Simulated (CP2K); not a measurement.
# Core excitations of vinylsilane

Wanted: line positions and strengths at the Si L₂,₃ and C K edges of vinylsilane.

Method: linear-response TDDFT with core-valence separation, all-electron GAPW, in CP2K 2026.2.

This is a report of a sequence of runs, with most program output left out.

### Step 1. The structure

Bond lengths: C1–C2 1.340 Å, C2–Si3 1.833 Å, C1–H4 1.087 Å, C1–H5 1.087 Å, C2–H6 1.085 Å, Si3–H7 1.484 Å, Si3–H8 1.485 Å, Si3–H9 1.484 Å. Angles: C1–C2–Si3 126.6°, C1–C2–H6 119.7°, Si3–C2–H6 113.8°, C2–C1–H4 122.5°, C2–C1–H5 120.5°, H4–C1–H5 116.9°, C2–Si3–H7 109.7°, C2–Si3–H8 110.4°, C2–Si3–H9 109.7°, H7–Si3–H8 109.2°, H7–Si3–H9 108.8°, H8–Si3–H9 109.2°.

### Step 2. Relaxing the start structure

The start structure is a rough guess, built from the bonding pattern.

Input file run.inp:

```
&GLOBAL
  PROJECT mol
  RUN_TYPE GEO_OPT
  PRINT_LEVEL LOW
  PREFERRED_DIAG_LIBRARY SCALAPACK
&END GLOBAL
&MOTION
  &GEO_OPT
    OPTIMIZER BFGS
    MAX_ITER 60
    MAX_FORCE 6.0E-4
    MAX_DR 6.0E-3
    RMS_DR 3.0E-3
  &END GEO_OPT
&END MOTION
&FORCE_EVAL
  &DFT
    BASIS_SET_FILE_NAME BASIS_MOLOPT_UZH
    POTENTIAL_FILE_NAME POTENTIAL_UZH
    CHARGE 0
    &MGRID
      CUTOFF 320
      REL_CUTOFF 40
    &END MGRID
    &SCF
      EPS_SCF 1.0E-6
      MAX_SCF 60
    &END SCF
    &XC
      &XC_FUNCTIONAL PBE
      &END XC_FUNCTIONAL
    &END XC
  &END DFT
  &SUBSYS
    &CELL
      ABC 12 12 12
      PERIODIC XYZ
    &END CELL
    &TOPOLOGY
      &CENTER_COORDINATES
      &END CENTER_COORDINATES
    &END TOPOLOGY
    &COORD
      C     1.523700   -0.143700   -0.347100
      C     0.489500    0.091900    0.471100
      Si   -1.287700    0.057300    0.022800
      H     1.393300   -0.387600   -1.398400
      H     2.543700   -0.096700    0.024600
      H     0.673100    0.331400    1.513100
      H    -1.989500   -0.960700    0.842600
      H    -1.451300   -0.277100   -1.414800
      H    -1.894800    1.385100    0.286200
    &END COORD
    &KIND C
      BASIS_SET TZV2P-MOLOPT-PBE-GTH-q4
      POTENTIAL GTH-PBE-q4
    &END KIND
    &KIND Si
      BASIS_SET TZV2P-MOLOPT-PBE-GTH-q4
      POTENTIAL GTH-PBE-q4
    &END KIND
    &KIND H
      BASIS_SET TZV2P-MOLOPT-PBE-GTH-q1
      POTENTIAL GTH-PBE-q1
    &END KIND
  &END SUBSYS
&END FORCE_EVAL
```

The run is started by

```sh
OMP_NUM_THREADS=2 cp2k.psmp -i run.inp -o run.out
```

Run time: 2 min. Hardware: 2 threads of Arm Neoverse V2, shared host; peak memory 0.97 GiB.

The optimisation converged. Bond lengths (Å): C1–C2 1.342, C2–Si3 1.860, C–H 1.093 to 1.096, Si–H 1.491 to 1.493.

### Step 3. Si L₂,₃ edge, PBEh(45%), aug-pc-1

One atom of each bonding pattern is excited: Si3 (bonded to C and 3 H).

Input file run.inp:

```
&GLOBAL
  PROJECT mol
  RUN_TYPE ENERGY
  PRINT_LEVEL LOW
  PREFERRED_DIAG_LIBRARY SCALAPACK
&END GLOBAL
&FORCE_EVAL
  &DFT
    BASIS_SET_FILE_NAME EMSL_BASIS_SETS
    POTENTIAL_FILE_NAME POTENTIAL
    AUTO_BASIS RI_XAS MEDIUM
    CHARGE 0
    &MGRID
      CUTOFF 300
      REL_CUTOFF 50
      NGRIDS 5
    &END MGRID
    &QS
      METHOD GAPW
    &END QS
    &POISSON
      PERIODIC NONE
      PSOLVER WAVELET
    &END POISSON
    &SCF
      SCF_GUESS ATOMIC
      EPS_SCF 1.0E-07
      MAX_SCF 60
    &END SCF
    &RELATIVISTIC
      METHOD ZORA
      ZORA_TYPE MP
      TRANSFORMATION ATOM
    &END RELATIVISTIC
    &XC
      &XC_FUNCTIONAL
        &HYB_GGA_XC_PBEH
          _BETA 0.45
        &END HYB_GGA_XC_PBEH
      &END XC_FUNCTIONAL
      &HF
        FRACTION 0.45
        &MEMORY
          MAX_MEMORY 3600
        &END MEMORY
      &END HF
    &END XC
    &XAS_TDP
      &DONOR_STATES
        DEFINE_EXCITED BY_INDEX
        ATOM_LIST 3
        STATE_TYPES 2p
        N_SEARCH 7
        LOCALIZE
      &END DONOR_STATES
      TAMM_DANCOFF T
      N_EXCITED 16
      EXCITATIONS RCS_SINGLET
      EXCITATIONS RCS_TRIPLET
      SOC
      GRID Si 150 200
      &KERNEL
        RI_REGION 3
        &XC_FUNCTIONAL
          &HYB_GGA_XC_PBEH
            _BETA 0.45
          &END HYB_GGA_XC_PBEH
        &END XC_FUNCTIONAL
        &EXACT_EXCHANGE
          FRACTION 0.45
        &END EXACT_EXCHANGE
      &END KERNEL
    &END XAS_TDP
    &LOCALIZE
    &END LOCALIZE
  &END DFT
  &SUBSYS
    &CELL
      ABC 13 13 13
      PERIODIC NONE
    &END CELL
    &TOPOLOGY
      &CENTER_COORDINATES
      &END CENTER_COORDINATES
    &END TOPOLOGY
    &COORD
      C     1.510435   -0.140336   -0.338655
      C     0.503498    0.100547    0.515818
      Si   -1.289799    0.056852    0.022756
      H     1.329888   -0.381693   -1.389347
      H     2.556806   -0.107245   -0.024784
      H     0.759307    0.336662    1.554983
      H    -2.038397   -0.960013    0.819764
      H    -1.388857   -0.282356   -1.425966
      H    -1.942881    1.377582    0.265430
    &END COORD
    &KIND C
      BASIS_SET aug-pc-1
      POTENTIAL ALL
    &END KIND
    &KIND Si
      BASIS_SET aug-pc-1
      POTENTIAL ALL
    &END KIND
    &KIND H
      BASIS_SET aug-pc-1
      POTENTIAL ALL
    &END KIND
  &END SUBSYS
&END FORCE_EVAL
```

Wall time 42 s (2 threads); peak memory 1.4 GiB; 68 s of CPU time.

127 basis functions. The leading line of an atom is its first one with 35 % of the strongest within 2.5 eV of its lowest line over the strength cut. The first lines with a strength over 0.0003, states within 0.01 eV together:

| atom | energy (eV) | states | strength, one atom |
| --- | --- | --- | --- |
| Si3 (bonded to C and 3 H) | 100.72 | 3 | 0.0003 |
|  | 100.80 | 2 | 0.0020 |
|  | 100.86 | 1 | 0.0033 |
|  | 101.21 | 2 | 0.0005 |
|  | 101.28 | 1 | 0.0063 |
|  | 101.33 | 2 | 0.0005 |
|  | 101.36 | 1 | 0.0009 |

Broadened with Gaussians of full width 0.5 eV, alike atoms added (oscillator strength per eV; rows of zeros left out):

| E (eV) | sum |
| --- | --- |
| 100.50 | 0.003 |
| 100.75 | 0.011 |
| 101.00 | 0.015 |
| 101.25 | 0.024 |
| 101.50 | 0.035 |
| 101.75 | 0.050 |
| 102.00 | 0.048 |
| 102.25 | 0.045 |
| 102.50 | 0.029 |
| 102.75 | 0.013 |
| 103.00 | 0.008 |
| 103.25 | 0.005 |
| 103.50 | 0.009 |
| 103.75 | 0.020 |
| 104.00 | 0.025 |
| 104.25 | 0.026 |
| 104.50 | 0.026 |
| 104.75 | 0.023 |
| 105.00 | 0.012 |
| 105.25 | 0.007 |

### Step 4. GW2X correction, Si L₂,₃ edge

Changed: GW2X switched on. The orbitals of the earlier run with this functional and basis are copied in, so most of the SCF is skipped.

Changes to run.inp since step 3:

```diff
@@ -25,3 +25,3 @@
     &SCF
-      SCF_GUESS ATOMIC
+      SCF_GUESS RESTART
       EPS_SCF 1.0E-07
@@ -72,2 +72,4 @@
       &END KERNEL
+      &GW2X
+      &END GW2X
     &END XAS_TDP
```

Elapsed: 14 s, on 2 threads; peak memory 1.4 GiB; 23 s of CPU time.

The closing ENERGY line (-369.008 Ha) differs from the SCF total energy (-369.983 Ha); it is printed after the GW2X step and isn't used here.

The lowest line over the strength cut lies at 104.51 eV, against 100.72 eV (PBEh(45%), aug-pc-1).

Core ionisation energies at this level: Si3 107.46/107.46/108.05 eV; the 2p½ level lies 0.59 eV above the 2p3/2 pair.

### Step 5. C K edge, PBEh(45%), aug-pc-1

One atom of each bonding pattern is excited: C1 (bonded to C and 2 H) and C2 (bonded to C, Si and H).

Changes to run.inp since step 4:

```diff
@@ -25,3 +25,3 @@
     &SCF
-      SCF_GUESS RESTART
+      SCF_GUESS ATOMIC
       EPS_SCF 1.0E-07
@@ -29,7 +29,2 @@
     &END SCF
-    &RELATIVISTIC
-      METHOD ZORA
-      ZORA_TYPE MP
-      TRANSFORMATION ATOM
-    &END RELATIVISTIC
     &XC
@@ -50,4 +45,4 @@
         DEFINE_EXCITED BY_INDEX
-        ATOM_LIST 3
-        STATE_TYPES 2p
+        ATOM_LIST 1 2
+        STATE_TYPES 1s 1s
         N_SEARCH 7
@@ -56,7 +51,4 @@
       TAMM_DANCOFF T
-      N_EXCITED 16
-      EXCITATIONS RCS_SINGLET
-      EXCITATIONS RCS_TRIPLET
-      SOC
-      GRID Si 150 200
+      N_EXCITED 30
+      GRID C 150 200
       &KERNEL
@@ -72,4 +64,2 @@
       &END KERNEL
-      &GW2X
-      &END GW2X
     &END XAS_TDP
```

The job ended after 43 s (2 threads; peak memory 1.5 GiB; 71 s of CPU time).

127 basis functions. The leading line of an atom is its first one with 35 % of the strongest within 2.5 eV of its lowest line over the strength cut. The first lines with a strength over 0.0015, states within 0.01 eV together:

| atom | energy (eV) | states | strength, one atom |
| --- | --- | --- | --- |
| C1 (bonded to C and 2 H) | 280.43 | 1 | 0.0565 |
|  | 284.06 | 1 | 0.0057 |
|  | 284.60 | 1 | 0.0193 |
|  | 285.27 | 1 | 0.0034 |
|  | 285.62 | 1 | 0.0031 |
|  | 286.33 | 2 | 0.0040 |
|  | 286.67 | 1 | 0.0111 |
| C2 (bonded to C, Si and H) | 280.33 | 1 | 0.0490 |
|  | 283.66 | 1 | 0.0069 |
|  | 284.23 | 1 | 0.0198 |
|  | 284.48 | 1 | 0.0025 |
|  | 284.85 | 1 | 0.0034 |
|  | 285.67 | 1 | 0.0026 |
|  | 285.79 | 1 | 0.0018 |

On this uncorrected scale the thresholds (GW2X ionisation energy less its shift, from the run below) lie at C1 286.1 and C2 285.7 eV; lines above them are discretised continuum.

Broadened with Gaussians of full width 0.5 eV, alike atoms added (oscillator strength per eV; rows of zeros left out):

| E (eV) | sum | C1 | C2 |
| --- | --- | --- | --- |
| 279.75 | 0.003 | 0.001 | 0.002 |
| 280.00 | 0.041 | 0.014 | 0.027 |
| 280.25 | 0.158 | 0.074 | 0.085 |
| 280.50 | 0.168 | 0.100 | 0.067 |
| 280.75 | 0.048 | 0.035 | 0.014 |
| 281.00 | 0.004 | 0.003 | 0.001 |
| 283.25 | 0.002 | 0.000 | 0.002 |
| 283.50 | 0.010 | 0.000 | 0.010 |
| 283.75 | 0.019 | 0.004 | 0.015 |
| 284.00 | 0.036 | 0.011 | 0.025 |
| 284.25 | 0.057 | 0.017 | 0.040 |
| 284.50 | 0.057 | 0.034 | 0.023 |
| 284.75 | 0.040 | 0.029 | 0.011 |
| 285.00 | 0.018 | 0.012 | 0.007 |
| 285.25 | 0.014 | 0.012 | 0.003 |
| 285.50 | 0.017 | 0.011 | 0.006 |
| 285.75 | 0.021 | 0.007 | 0.014 |
| 286.00 | 0.028 | 0.006 | 0.022 |
| 286.25 | 0.039 | 0.013 | 0.026 |
| 286.50 | 0.047 | 0.023 | 0.024 |
| 286.75 | 0.038 | 0.023 | 0.015 |
| 287.00 | 0.018 | 0.011 | 0.006 |
| 287.25 | 0.016 | 0.011 | 0.005 |
| 287.50 | 0.018 | 0.014 | 0.004 |
| 287.75 | 0.013 | 0.008 | 0.005 |
| 288.00 | 0.009 | 0.004 | 0.004 |
| 288.25 | 0.007 | 0.004 | 0.003 |
| 288.50 | 0.010 | 0.003 | 0.007 |
| 288.75 | 0.023 | 0.007 | 0.015 |
| 289.00 | 0.030 | 0.011 | 0.019 |
| 289.25 | 0.023 | 0.011 | 0.012 |
| 289.50 | 0.030 | 0.013 | 0.017 |
| 289.75 | 0.029 | 0.010 | 0.018 |

### Step 6. GW2X correction, C K edge

Changed: GW2X switched on. The orbitals of the earlier run with this functional and basis are copied in, so most of the SCF is skipped.

Changes to run.inp since step 5:

```diff
@@ -25,3 +25,3 @@
     &SCF
-      SCF_GUESS ATOMIC
+      SCF_GUESS RESTART
       EPS_SCF 1.0E-07
@@ -64,2 +64,4 @@
       &END KERNEL
+      &GW2X
+      &END GW2X
     &END XAS_TDP
```

Run time: 16 s. Hardware: 2 threads; peak memory 1.4 GiB.

The closing ENERGY line (-368.099 Ha) differs from the SCF total energy (-369.075 Ha); it is printed after the GW2X step and isn't used here.

Against PBEh(45%) in aug-pc-1, the leading lines move by +5.82 eV (C1, to 286.25) and +5.44 eV (C2, to 285.77).

| atom | GW2X shift (eV) | core ionisation energy (eV) | leading line (eV) | term value (eV) |
| --- | --- | --- | --- | --- |
| C1 | 5.81 | 291.89 | 286.25 | 5.64 |
| C2 | 5.43 | 291.12 | 285.77 | 5.35 |

### Step 7. Another functional, Si L₂,₃ edge

Changed: functional from PBEh(45%) to PBE.

Changes to run.inp since step 3:

```diff
@@ -36,12 +36,5 @@
       &XC_FUNCTIONAL
-        &HYB_GGA_XC_PBEH
-          _BETA 0.45
-        &END HYB_GGA_XC_PBEH
+        &PBE
+        &END PBE
       &END XC_FUNCTIONAL
-      &HF
-        FRACTION 0.45
-        &MEMORY
-          MAX_MEMORY 3600
-        &END MEMORY
-      &END HF
     &END XC
@@ -64,9 +57,5 @@
         &XC_FUNCTIONAL
-          &HYB_GGA_XC_PBEH
-            _BETA 0.45
-          &END HYB_GGA_XC_PBEH
+          &PBE
+          &END PBE
         &END XC_FUNCTIONAL
-        &EXACT_EXCHANGE
-          FRACTION 0.45
-        &END EXACT_EXCHANGE
       &END KERNEL
```

Elapsed: 33 s, on 2 threads; peak memory 1.1 GiB.

The lowest line over the strength cut lies at 92.41 eV, against 100.72 eV (PBEh(45%), aug-pc-1).

### Step 8. Another functional, C K edge

Changed: functional from PBEh(45%) to BHandHLYP.

Changes to run.inp since step 5:

```diff
@@ -31,8 +31,7 @@
       &XC_FUNCTIONAL
-        &HYB_GGA_XC_PBEH
-          _BETA 0.45
-        &END HYB_GGA_XC_PBEH
+        &HYB_GGA_XC_BHANDHLYP
+        &END HYB_GGA_XC_BHANDHLYP
       &END XC_FUNCTIONAL
       &HF
-        FRACTION 0.45
+        FRACTION 0.5
         &MEMORY
@@ -56,8 +55,7 @@
         &XC_FUNCTIONAL
-          &HYB_GGA_XC_PBEH
-            _BETA 0.45
-          &END HYB_GGA_XC_PBEH
+          &HYB_GGA_XC_BHANDHLYP
+          &END HYB_GGA_XC_BHANDHLYP
         &END XC_FUNCTIONAL
         &EXACT_EXCHANGE
-          FRACTION 0.45
+          FRACTION 0.5
         &END EXACT_EXCHANGE
```

Wall time 46 s (2 threads); peak memory 1.5 GiB; 76 s of CPU time.

Against PBEh(45%) in aug-pc-1, the leading lines move by +2.05 eV (C1, to 282.48) and +1.98 eV (C2, to 282.31); the strength of C1's goes from 0.0565 to 0.0602. The next line of C1 over the strength cut lies 3.78 eV higher, against 3.63.

### Step 9. Another basis, Si L₂,₃ edge

Changed: basis from aug-pc-1 to pc-2.

Changes to run.inp since step 3:

```diff
@@ -97,3 +97,3 @@
     &KIND C
-      BASIS_SET aug-pc-1
+      BASIS_SET pc-2
       POTENTIAL ALL
@@ -101,3 +101,3 @@
     &KIND Si
-      BASIS_SET aug-pc-1
+      BASIS_SET pc-2
       POTENTIAL ALL
@@ -105,3 +105,3 @@
     &KIND H
-      BASIS_SET aug-pc-1
+      BASIS_SET pc-2
       POTENTIAL ALL
```

Elapsed: 48 s, on 2 threads; peak memory 1.7 GiB.

The lowest line over the strength cut lies at 100.51 eV, against 100.72 eV (PBEh(45%), aug-pc-1).

| atom | energy (eV) | states | strength, one atom |
| --- | --- | --- | --- |
| Si3 (bonded to C and 3 H) | 100.51 | 1 | 0.0004 |
|  | 100.60 | 1 | 0.0029 |
|  | 100.65 | 1 | 0.0044 |
|  | 101.05 | 1 | 0.0011 |

### Step 10. Another basis, C K edge

Changed: basis from aug-pc-1 to pc-1.

Changes to run.inp since step 5:

```diff
@@ -89,3 +89,3 @@
     &KIND C
-      BASIS_SET aug-pc-1
+      BASIS_SET pc-1
       POTENTIAL ALL
@@ -93,3 +93,3 @@
     &KIND Si
-      BASIS_SET aug-pc-1
+      BASIS_SET pc-1
       POTENTIAL ALL
@@ -97,3 +97,3 @@
     &KIND H
-      BASIS_SET aug-pc-1
+      BASIS_SET pc-1
       POTENTIAL ALL
```

It took 29 s on 2 threads; peak memory 1.2 GiB.

Against PBEh(45%) in aug-pc-1, the leading lines move by -0.05 eV (C1, to 280.38) and -0.05 eV (C2, to 280.28). The next line of C1 over the strength cut lies 4.44 eV higher, against 3.63.

| atom | energy (eV) | states | strength, one atom |
| --- | --- | --- | --- |
| C1 (bonded to C and 2 H) | 280.38 | 1 | 0.0568 |
|  | 284.82 | 1 | 0.0093 |
|  | 285.08 | 1 | 0.0301 |
|  | 286.10 | 1 | 0.0025 |
| C2 (bonded to C, Si and H) | 280.28 | 1 | 0.0494 |
|  | 284.11 | 1 | 0.0106 |
|  | 284.50 | 1 | 0.0228 |
|  | 285.03 | 1 | 0.0100 |

### Step 11. The Si L₂,₃ edge level by level

| level | exact exchange (%) | Si3 (eV) |
| --- | --- | --- |
| PBE | 0 | 92.4 |
| PBEh(45%) | 45 | 101.8 |
| PBEh(45%) + GW2X | 45 | 105.5 |

First maxima of the broadened partial spectra.

### Step 12. The C K edge level by level

| level | exact exchange (%) | C1 (eV) | C2 (eV) |
| --- | --- | --- | --- |
| PBEh(45%) | 45 | 280.43 | 280.33 |
| BHandHLYP | 50 | 282.48 | 282.31 |
| PBEh(45%) + GW2X | 45 | 286.25 | 285.77 |

Leading lines.

### Step 13. Results

| Quantity | Value |
| --- | --- |
| C 1s ionisation energy, PBEh(45%) + GW2X | C1 291.89 and C2 291.12 eV |
| Si L₂,₃ edge, leading lines, PBEh(45%) + GW2X | Si3 104.98 eV |
| C K edge, leading lines, PBEh(45%) + GW2X | C1 286.25 eV and C2 285.77 eV |

At the C K edge the leading line of C1 moves from 280.4 eV (PBEh(45%)) to 282.5 eV (BHandHLYP); with GW2X it lies at 286.2 eV (PBEh(45%)). At PBEh(45%) + GW2X the leading lines run from C2 (bonded to C, Si and H) to C1 (bonded to C and 2 H) over 0.48 eV. Lines are vertical, at one geometry, with no vibrational structure. GW2X ionisation energies and lines can be off by 1 to 2 eV either way, and a good line position may hide errors that cancel. Rydberg lines, and the discretised continuum above threshold, depend on the basis and the box.

[Logs are printed without paths, hosts, clocks, repeated set-up lines and the standing remarks that a program may print on its own settings, such as how far it seeks lower states.]

[Hosts, paths, dates, database ids (printed as entryN), source tags and the programs' standing remarks are cut or masked in the printed files.]
